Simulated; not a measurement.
# SiC/AlN/NbN: a contact from a semiconductor to a metal, part 5 of 5

Aim: where the metal's Fermi level sits in the semiconductor's gap in SiC/AlN/NbN, and what the stack passes. The semiconductor is SiC zinc blende(111), undoped, with its far face capped by hydrogen, and the metal is NbN rock salt(111), with AlN wurtzite(0001) between them (whole bilayers). After relaxation the nearest pair at the metal is N–Al at 1.86 Å, along the normal. The common net has a side of 3.097 Å, which strains the semiconductor by +0.0 %, the layer between by -1.1 % and the metal by -0.9 %, against typed lattice constants near PBE's. The first steps treat the bulk crystals alone.

PBE DFT, plane waves, PAW files (the session's first sound run).

So far, transmission at the Fermi level (a spin, zone mean): step 5 (T(E) from the semiconductor into the metal, atomic planes …) 1.6e-4; step 6 (37 atoms, atomic planes in the barrier 8, gap between the …) 1.4e-5. Also channels of the lower lead: step 5 0.0278.

**9. The same cell, other settings**

This step: PBE DFT, plane waves, PAW files; ballistic transmission by layer matching between semi-infinite leads; changed: scf.algorithm = "direct_min", scf.lower_state_search = "light".

System of this step: SiC/AlN/NbN. The cell holds 33 atoms: 7 C, 7 Si, 9 N, 2 Al, 7 Nb and 1 H. Its edges and angles: a = 3.097 Å, b = 3.097 Å, c = 54.413 Å, α = 90.0°, β = 90.0°, γ = 120.0°. Regions: left electrode, 14 atoms (7 C and 7 Si); barrier, 4 atoms (2 N and 2 Al); right electrode, 14 atoms (7 N and 7 Nb). Vacuum lies along c.

This run repeats an earlier one, its twin (the mis run, 4 atomic planes between the electrodes), with two settings changed (scf.algorithm, scf.lower_state_search; files written aside). It is meant to test whether the numerical route changes the result or only the time and how the run responds. Where the input is shown as a difference, that is against the step before, not the twin.

Contents of input.yaml:

```yaml
crystal:
  lattice:
    - [3.097, 0.0, 0.0]
    - [-1.5485, 2.6820806755, 0.0]
    - [0.0, 0.0, 54.4134106851]
  atoms:
    - { symbol: C, position: [0.66666667, 0.33333333, 0.1488603618] }
    - { symbol: Si, position: [0.0, 0.0, 0.1604771549] }
    - { symbol: C, position: [0.0, 0.0, 0.1953318547] }
    - { symbol: Si, position: [0.33333333, 0.66666667, 0.2069486478] }
    - { symbol: C, position: [0.33333333, 0.66666667, 0.2418033477] }
    - { symbol: Si, position: [0.66666667, 0.33333333, 0.2534201408] }
    - { symbol: C, position: [0.66666667, 0.33333333, 0.2882748406] }
    - { symbol: Si, position: [0.0, 0.0, 0.2998916337] }
    - { symbol: C, position: [0.0, 0.0, 0.3347463336] }
    - { symbol: Si, position: [0.33333333, 0.66666667, 0.3463631267] }
    - { symbol: C, position: [0.33333333, 0.66666667, 0.3812178265] }
    - { symbol: Si, position: [0.66666667, 0.33333333, 0.3928346196] }
    - { symbol: C, position: [0.66666667, 0.33333333, 0.4280185555] }
    - { symbol: Si, position: [0.0, 0.0, 0.4386737863] }
    - { symbol: "N", position: [0.0, 0.0, 0.4721025859] }
    - { symbol: Al, position: [0.33333333, 0.66666667, 0.4843251027] }
    - { symbol: "N", position: [0.33333333, 0.66666667, 0.5187713365] }
    - { symbol: Al, position: [0.0, 0.0, 0.5309663412] }
    - { symbol: "N", position: [0.0, 0.0, 0.5652192518] }
    - { symbol: Nb, position: [0.33333333, 0.66666667, 0.5865879232] }
    - { symbol: "N", position: [0.66666667, 0.33333333, 0.6105215839] }
    - { symbol: Nb, position: [0.0, 0.0, 0.6342337348] }
    - { symbol: "N", position: [0.33333333, 0.66666667, 0.6579458856] }
    - { symbol: Nb, position: [0.66666667, 0.33333333, 0.6816580364] }
    - { symbol: "N", position: [0.0, 0.0, 0.7053701872] }
    - { symbol: Nb, position: [0.33333333, 0.66666667, 0.729082338] }
    - { symbol: "N", position: [0.66666667, 0.33333333, 0.7527944888] }
    - { symbol: Nb, position: [0.0, 0.0, 0.7765066396] }
    - { symbol: "N", position: [0.33333333, 0.66666667, 0.8002187905] }
    - { symbol: Nb, position: [0.66666667, 0.33333333, 0.8239309413] }
    - { symbol: "N", position: [0.0, 0.0, 0.8476430921] }
    - { symbol: Nb, position: [0.33333333, 0.66666667, 0.8713552429] }
    - { symbol: H, position: [0.66666667, 0.33333333, 0.1286447571] }
kpoints:
  mp_grid: { grid: [12, 12, 1] }
scf:
  occupations: { method: fermi_dirac, width: 0.1 }
  max_iter: 150
  algorithm: direct_min
  lower_state_search: light
hamiltonian:
  xc: pbe
efield:
  axis: 3
  dipole_correction: true
output:
  transmission:
    kmesh: [18, 18]
    e_range: [-2.5, 2.5]
    de: 0.05
    leads: [[5, 7], [25, 27]]
  dos: { projected: true, e_range: [-6, 5], de: 0.05 }
  write_potential: true
  write_density: true
  volumetric_format: npy
```

Run with:

```sh
dft run input.yaml --threads 4 --pin off --max-ram 16384MiB --backend cpu --events-out ev --progress --plain --runs-dir out
```

Numbers of over 12 decimals in the logs are rounded to 6 here.

The log of the run:

```text
[...]
Crystal: 33 atoms, lattice volume = 451.980 Å³
Basis set: ecut = 420 eV, 8809 PW (Γ)
Bands: 133, of which v1, the nominal top of the filled ones, is band 100 counted from 1 (99 counted from 0)
Symmetry: 6 space group operations
[...]
k-points: 19 of 144 (time reversal used)
[...]
SCF iter   1: F=—  HF=-42640.753553 eV  |F-HF|=—  |Δ(HF+E_count)|=         —  Δρ=7.25e-3  dr2=1.39e1  ethr=1.77e-3  p=-0.089 e·Å  D=-3.58e-2 V/Å  ΔV_dip=1.95 eV  dr2_dipole=7.44e0  V_vac-E_F(+/−)=4.98/3.06 eV  ⟨swp⟩=15.3  Hψ=12477  notcnv=0
[...]
SCF iter  15: F=-42640.435251 eV  HF=-42640.435251 eV  |F-HF|=1.75e-10  |Δ(HF+E_count)|=  1.82e-10  Δρ=6.72e-9  dr2=2.58e-12  ethr=2.49e-12 (applied; sched 1.00e-12)  p=-0.096 e·Å  D=-3.84e-2 V/Å  ΔV_dip=2.09 eV  dr2_dipole=2.74e-15  V_vac-E_F(+/−)=4.82/2.74 eV  ⟨swp⟩=2.0  Hψ=4511  notcnv=0
[...]
SCF 1 converged in 15 iterations: F = -42640.435251 eV  dr2 = 2.58e-12
[...]
transmission: 183 of 1813 steps passed
transmission: 363 of 1813 steps passed
[...]
transmission: 1813 of 1813 steps passed
[...]
SCF converged after 15 iterations
Stability not checked: this state was not tested for a lower state beside it, because a direct minimisation reached the state, and no test of it is asked (direct_minimisation; see scf.lower_state_search)
Free energy (F): -42640.435251 eV
[...]
Internal energy: -42640.166298 eV  (E = F + TS)
E sigma→0 (E₀):  -42640.300774 eV
Entropy (-TS):   -0.268952 eV (-8.150 meV/atom)
Fermi energy:    10.360500 eV
Dipole field:    D = -0.038432 V/Å  (p = -0.095996 e·Å, saw-weighted, corrected)
Work function:   Φ+ = 4.8150 eV (in doubt: plateau slope 9.0e-2 eV/Å)   Φ− = 2.7370 eV
[...]
--- Band table (eV; the first three rows and the last of 19) ---
  k-point 0: bands = [... 96 lower, 9.0650, 9.0650, 9.4777, 9.6037, 9.6037, 9.6158, 10.0711, 10.2330, ... 29 higher]
  k-point 1: bands = [... 96 lower, 9.1936, 9.2872, 9.4096, 9.6654, 9.8047, 9.8119, 10.1096, 10.2947, ... 29 higher]
  k-point 2: bands = [... 96 lower, 9.3196, 9.5373, 9.6980, 9.7585, 10.0920, 10.2559, 10.3168, 10.6386, ... 29 higher]
  k-point 18: bands = [... 96 lower, 10.0046, 10.1897, 10.3511, 10.6261, 10.9724, 11.0280, 11.0467, 11.4606, ... 29 higher]
--- Transmission ---
  basis      : 73 plane waves across, 49 finite elements along
  points     : 37, standing for a mesh of 18 x 18
[...]
channels       : 2.777778e-2 a spin
[...]
slowest decay  : 0.0661 /Å at (0.4444, 0.0556)
[...]
channels       : 1.691358e0 a spin
[...]
slowest decay  : 0.0096 /Å at (0.2778, 0.1667)
  junction   : crystal 0 to crystal 1, 16.95 to 39.54 Å
    transmission   : 1.635516e-4 a spin
[...]
```

Run time: 17 min. Hardware: 4 threads of Arm Neoverse V1, shared host; peak memory 3.4 GiB.

Numbers from this step:

```
free energy                                         : -42640.4353 eV
Fermi energy                                        : 10.36 eV
transmission at the Fermi level (a spin, zone mean) : 1.64e-4
potential step in the lower lead                    : 126.7 meV
potential step in the upper lead                    : 77 meV
```

One spin. The transmission, zone mean by energy, zero at the Fermi level:

| energy (eV) | transmission, zone mean |
| --- | --- |
| -2.400 | 5.0e-4 |
| -2.200 | 2.8e-4 |
| -2.000 | 2.1e-4 |
| -1.800 | 1.9e-4 |
| -1.600 | 6.7e-5 |
| -1.400 | 0 |
| -1.200 | 0 |
| -1.000 | 0 |
| -0.800 | 0 |
| -0.600 | 0 |
| -0.400 | 0 |
| -0.200 | 0 |
| 0.000 | 1.6e-4 |
| 0.200 | 5.0e-4 |
| 0.400 | 8.9e-4 |
| 0.600 | 0.00125 |
| 0.800 | 0.00123 |
| 1.000 | 0.00237 |
| 1.200 | 0.00463 |
| 1.400 | 0.00723 |
| 1.600 | 0.0154 |
| 1.800 | 0.0260 |
| 2.000 | 0.0402 |
| 2.200 | 0.0547 |
| 2.400 | 0.139 |

One spin. The open channels, zone mean by energy, zero at the Fermi level:

| energy (eV) | lower lead | upper lead |
| --- | --- | --- |
| -2.400 | 0.769 | 0.75 |
| -2.200 | 0.620 | 0.824 |
| -2.000 | 0.435 | 0.975 |
| -1.800 | 0.287 | 1.07 |
| -1.600 | 0.0648 | 1.11 |
| -1.400 | 0 | 1.20 |
| -1.200 | 0 | 1.31 |
| -1.000 | 0 | 1.46 |
| -0.800 | 0 | 1.5 |
| -0.600 | 0 | 1.57 |
| -0.400 | 0 | 1.74 |
| -0.200 | 0 | 1.78 |
| 0.000 | 0.0278 | 1.69 |
| 0.200 | 0.0648 | 1.80 |
| 0.400 | 0.120 | 1.93 |
| 0.600 | 0.176 | 2.04 |
| 0.800 | 0.213 | 2.21 |
| 1.000 | 0.306 | 2.30 |
| 1.200 | 0.343 | 2.45 |
| 1.400 | 0.361 | 2.51 |
| 1.600 | 0.472 | 2.19 |
| 1.800 | 0.565 | 2.25 |
| 2.000 | 0.602 | 2.12 |
| 2.200 | 0.639 | 1.74 |
| 2.400 | 0.843 | 1.53 |

Transmission over k1 and k2. At 0.0000 eV from the Fermi level.

Ten even steps from '0' (0.00 × 1e-3) to '9' (7.52 × 1e-3):
```
060000000600000000
000000000000000000
000000000000000000
000000000000000000
000000000000000000
000000000000000000
000000000000000000
000000000000000000
960000000000000006
000000000000000000
000000000000000000
000000000000000000
000000000000000000
000000000000000000
000000000000000000
000000000000000000
000000000600000006
900000000900000000
```
Columns: k1 (b1) from -0.5 to 0.444; rows upwards: k2 (b2) from -0.5 to 0.444.

Projected DOS an atom over height of the atomic layer and energy from the Fermi level. Layers: H C Si C Si C Si C Si C Si C Si C Si N Al N Al N Nb N Nb N Nb N Nb N Nb N Nb N Nb; projections on atoms miss part of the total, and the computed bands can run out at the top of the range; a column is the mean of 3 neighbouring layers, the last of those left over.

Ten even steps from '0' (0.00 states/eV) to '9' (1.48 states/eV), each cell a mean:
```
00000001111
11212123434
12212123334
11222122323
10112243534
01111144858
00001035959
00000034748
00000023535
00000022325
00000022325
00000011225
00000011214
00000001112
12110001112
24230000101
24241161000
24342320000
24332541110
24343532222
22232534344
22222549897
```
Columns: height of the atomic layer (Å) from 7.94 to 46.1 (not evenly spaced); rows upwards: energy from the Fermi level (eV) from -6 to 5.

The mean transmission between -2.50 and +2.50 eV is 0.0120 against 0.0120 in the twin: no change within 1 %, at 3.8 times the CPU time. At one or more of this run's solves the program warned of density in the dipole ramp over its bound, where dipole, forces and levels can be off.

**10. Outcome**

```
valence edge of the semiconductor lead against the Fermi level, 4 planes     : -1.55 eV
conduction edge of the semiconductor lead against the Fermi level, 4 planes  : -0.15 eV
valence edge of the semiconductor lead against the Fermi level, 8 planes     : -1.55 eV
conduction edge of the semiconductor lead against the Fermi level, 8 planes  : -0.15 eV
valence edge of the semiconductor lead against the Fermi level, 12 planes    : -1.55 eV
conduction edge of the semiconductor lead against the Fermi level, 12 planes : -0.15 eV
```

What this shows: The metal's Fermi level lies inside the conduction band of the semiconductor (edges at -1.55 and -0.15 eV), so no Schottky barrier is left for electrons in the semiconductor, and the layer between limits the current. The edges are read from the typed mesh and energy grid, to 0.05 eV at best; the semiconductor's potential still steps by 127 meV a period, so they depend on where the lead is cut. Adding 8 atomic planes to the layer under the metal moves the conduction edge by +0.00 eV, about one grid step or less. The semiconductor is undoped and only a few nanometres thick, with its far face capped by hydrogen. A semilocal functional narrows gaps, and the two barriers add up to the gap, so their sum is too small. No spin-orbit coupling, phonons, disorder or image charges enter; the interfaces are ordered, one cell wide and lattice-matched by strain. Semilocal gaps are too small, which can bring a band edge of the barrier nearer to the Fermi level than it is.

[Logs are printed without paths, hosts, clocks, repeated set-up lines and the standing remarks that a program may print on its own settings, such as how far it seeks lower states.]

[Hosts, paths, dates, database ids (printed as entryN), source tags and the programs' standing remarks are cut or masked in the printed files.]
